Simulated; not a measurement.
# Relaxation energies, trap level and residence time of an excess electron in a model of glassy 38BaO-62TiO2

An electron added to a titanate glass can distort the network around itself and so dig its own trap. How deep the trap is decides whether the charge drifts through the glass or stays where it is, which matters for leakage and slow charging in a dielectric. The questions here are how much energy the relaxation releases, how far the trap level moves, whether two eigenvalues suffice to find that level, and how long the electron stays.

The model is a periodic cell of 110 atoms. $R_0$ is the relaxed structure of the neutral cell and $R_q$ that of the cell with one extra electron. The subscripts $0$ and $q$ on an energy give the charge state, the argument gives the structure. All energies are computed with the PBE functional.

| quantity | symbol | value | unit | origin |
| --- | --- | --- | --- | --- |
| energy of the neutral cell on its own structure R₀, less −198936 eV | $E_0(R_0)$ | 0.16138 | eV | computed [1] |
| energy of the charged cell on R₀ (first step of its relaxation), same zero | $E_q(R_0)$ | 10.2658 | eV | computed [1] |
| energy of the charged cell on its relaxed structure R_q | $E_q(R_q)$ | 10.1113 | eV | computed [1] |
| energy of the neutral cell on R_q | $E_0(R_q)$ | 0.54801 | eV | computed [1] |
| lowest empty level of the neutral cell on R₀, on the runs' scale (zero at the mean electrostatic potential) | $\epsilon_0(R_0)$ | 10.040 | eV | computed [1] |
| lowest empty level of the neutral cell on R_q | $\epsilon_0(R_q)$ | 9.1409 | eV | computed [1] |
| the same level in the charged cell on R_q (now filled in one spin) | $\epsilon_q(R_q)$ | 9.9199 | eV | computed [1] |
| distance from the highest filled to the lowest empty level of the neutral cell on R₀, zone centre (either may be an isolated state) | $E_g$ | 2.90 | eV | computed [1] |
| temperature | $T$ | 300 | K | chosen condition |
| attempt frequency | $\nu$ | 1.00×10¹³ | 1/s | assumed, of the order of a lattice vibration |
| unscreened image energy of a unit point charge in this cell, αe²/(8πε₀V^(1/3)) | $u$ | 1.73 | eV | from the cell, by an Ewald sum |

[1] Computed: unnamed code, Kohn-Sham DFT, PBE, PAW, plane waves; PAW set soft_1.

Constants: $k_B$ = 8.6173×10⁻⁵ eV/K.

## A student's solution (contains a mistake)

The lowest empty level of the neutral cell falls when the atoms move from $R_0$ to $R_q$:

$$\Delta\epsilon=\epsilon_0(R_0)-\epsilon_0(R_q)=10.040-9.1409=0.899\ \text{eV}.$$

The electron sits in this level, so this is the energy it gains by being trapped, $\lambda_q=0.899$ eV. To escape it must regain that energy from the lattice vibrations:

$$\tau=\frac{1}{\nu}\,e^{\lambda_q/k_BT}=\frac{\exp\left[0.899/(8.6173\times10^{-5}\times300)\right]}{1.000\times10^{13}\ \text{s}^{-1}}=130\ \text{s}.$$

The electron stays for about two minutes.

## The level falls, but the network is strained

*Tutor's comments.* The subtraction is right; its meaning is not. The energy released by trapping is the fall of the total energy of the charged cell as its atoms relax:

$$\lambda_q=E_q(R_0)-E_q(R_q)=10.2658-10.1113=0.155\ \text{eV}.$$

This line would have exposed the mistake, since trapping cannot release 0.899 eV when the total energy falls by only 0.155 eV. Part of what the fall of the level yields is spent on straining the network, which costs

$$\lambda_0=E_0(R_q)-E_0(R_0)=0.54801-0.16138=0.387\ \text{eV}.$$

The link between level and total energies is the vertical level, the energy to add an electron at fixed atoms, $V(R)=E_q(R)-E_0(R)$. Subtracting its values on the two structures gives an identity:

$$V(R_0)-V(R_q)=\lambda_q+\lambda_0 .$$

The numbers are

$$V(R_0)=10.2658-0.16138=10.104\ \text{eV},$$

$$V(R_q)=10.1113-0.54801=9.5633\ \text{eV},$$

$$\lambda_q+\lambda_0=0.155+0.387=0.542\ \text{eV}.$$

The trap level therefore moves down by 0.542 eV, roughly a fifth of the computed gap. The absolute values near 10 eV refer to the mean electrostatic potential of the cell, not to vacuum.

A common approximation takes both energies as parabolas of equal curvature $K$ along one displacement $Q$, with the electron adding a constant force $F$. The charged minimum then lies at $Q=F/K$, and $\lambda_q=\lambda_0=F^2/2K$. The two values above do not obey this.

## An eigenvalue depends on its own occupation

The strain accounts for only part of the student's excess. The eigenvalue moves by $0.899-0.542\approx0.36$ eV more than the vertical level, because an empty eigenvalue is not the energy to add a whole electron. Janak's theorem, $\partial E/\partial f=\epsilon$, gives

$$V(R)=\int_0^1\epsilon(f;R)\,df .$$

If $\epsilon$ is linear in the occupation $f$, the integral is the mean of the end values, the Slater–Janak midpoint:

$$V_{\rm SJ}=\frac{\epsilon_0(R_q)+\epsilon_q(R_q)}{2}=\frac{9.1409+9.9199}{2}=9.5304\ \text{eV}.$$

The difference of the end values is then the curvature of the total energy in $f$:

$$U=\epsilon_q(R_q)-\epsilon_0(R_q)=9.9199-9.1409=0.779\ \text{eV}.$$

Its positive sign is that of a localised state whose self-interaction outweighs the interaction with periodic images and background. The spin moments show the localisation, with one titanium atom carrying more than half of the moment found in the spheres about the atoms:

Atoms with the largest spin moments in the charged, relaxed cell (moments in spheres about the atoms) (computed: unnamed code, Kohn-Sham DFT, PBE, PAW, plane waves; PAW set soft_1):

| atom | moment (μB) | share of the summed magnitudes |
| --- | --- | --- |
| Ti | 0.41 | 0.59 |
| Ti | 0.062 | 0.089 |
| Ti | 0.034 | 0.049 |

On the unrelaxed structure the eigenvalue almost equals the vertical level:

$$\delta(R_0)=V(R_0)-\epsilon_0(R_0)=10.104-10.040=0.064\ \text{eV}.$$

This is what a state spread over the cell would give. The full calculation shows such a state: on $R_0$ the spin is shared among many titanium atoms, none with much more than 0.1 μB, so the electron localises only as the atoms relax.

## Thermal release

Release returns the electron to the frontier level of the unrelaxed network. The network gives back its strain energy on the way, so the net cost is $\lambda_q$. Taking this cost as the whole barrier,

$$\tau=\frac{\exp\left[0.155/(8.6173\times10^{-5}\times300)\right]}{1.000\times10^{13}\ \text{s}^{-1}}=4.0\times10^{-11}\ \text{s}.$$

In this model the electron stays for tens of picoseconds, not minutes.

| quantity | estimate | reference | unit | estimate less reference |
| --- | --- | --- | --- | --- |
| vertical level on R_q: midpoint of two eigenvalues against the difference of total energies | 9.5304 | 9.5633 (a) | eV | −0.033 |
| the neutral cell's eigenvalue alone against the same difference | 9.1409 | 9.5633 (a) | eV | −0.42 |
| relaxation energy of the charged cell against the strain energy of the neutral one (equal for equal parabolas) | 0.155 | 0.387 (a) | eV | −0.232 (−60 %) |

(a) Full calculation, as in [1].

## What the comparison shows

The midpoint does give the vertical level, 0.033 eV too low, whereas the empty eigenvalue alone is too low by 0.42 eV. The sign of the small miss means that $\epsilon(f)$ lies on average slightly above the straight line between its ends. Both sides come from the same runs and contain the same image term, so the test confirms near-linearity in $f$ and does not judge the functional.

The equal-parabola rule fails: $\lambda_q$ is 60 % below $\lambda_0$. The rule assumes that the electron is in the same localised state on both structures, but on $R_0$ it occupies an extended state. This state lies below the trapped state's own parabola, which reduces $\lambda_q$. Whether a difference in stiffness between the neutral and the charged network contributes as well, the four energies cannot tell.

Finite cell size does not explain the inequality. With $u$ the unscreened image energy, $\lambda_0$ lacks a term $u(1/\varepsilon_\infty-1/\varepsilon_s)$, where $\varepsilon_\infty$ and $\varepsilon_s$ are the electronic and static dielectric constants. Because the charge is spread out on $R_0$ and localised on $R_q$, $\lambda_q$ is too large by about $u/\varepsilon_s$. Correcting both would widen the difference.

## The input that limits the residence time

The limiting input is $\lambda_q$. The time varies as $e^{\lambda_q/k_BT}$, so at 300 K each 0.06 eV changes it by about a factor of ten; the assumed attempt frequency enters only as $1/\nu$.

The dielectric constants of this model were not computed. With a rough value of 20 for $\varepsilon_s$, the image correction $u/\varepsilon_s$ would lower $\lambda_q$ by roughly 0.1 eV. In the other direction, PBE spreads excess electrons too readily and so understates both relaxation energies. A barrier above $\lambda_q$, or a mobility edge above the frontier level of this small cell, would also lengthen the stay.

The picosecond scale thus belongs to this model at this level of theory, and the time in a real glass could differ by several powers of ten, more probably upwards. Other sites in the glass will have other traps, so even a corrected value would describe one trap and not the material's average.

Measured cost of this study's runs, whether or not they are used above (Ba8Ti13O34, 110 atoms, k-mesh 1×1×1, cutoff 420 eV), all on 4 threads of Intel Xeon Platinum 8488C (Sapphire Rapids), shared host:

| run | level | charge | runs | wall time |
| --- | --- | --- | --- | --- |
| relaxation of atoms | PBE | 0 | 1 | 8.2 min |
| SCF and DOS | PBE | 0 | 2 | 35 to 38 s each |
| SCF and DOS | PBE, spin-polarised | -1 | 2 | 1.8 to 2.2 min each |
| relaxation of atoms | PBE, spin-polarised | -1 | 1 | 11 min |
| relaxation of atoms | PBE, spin-polarised | +1 | 1 | 14 min |
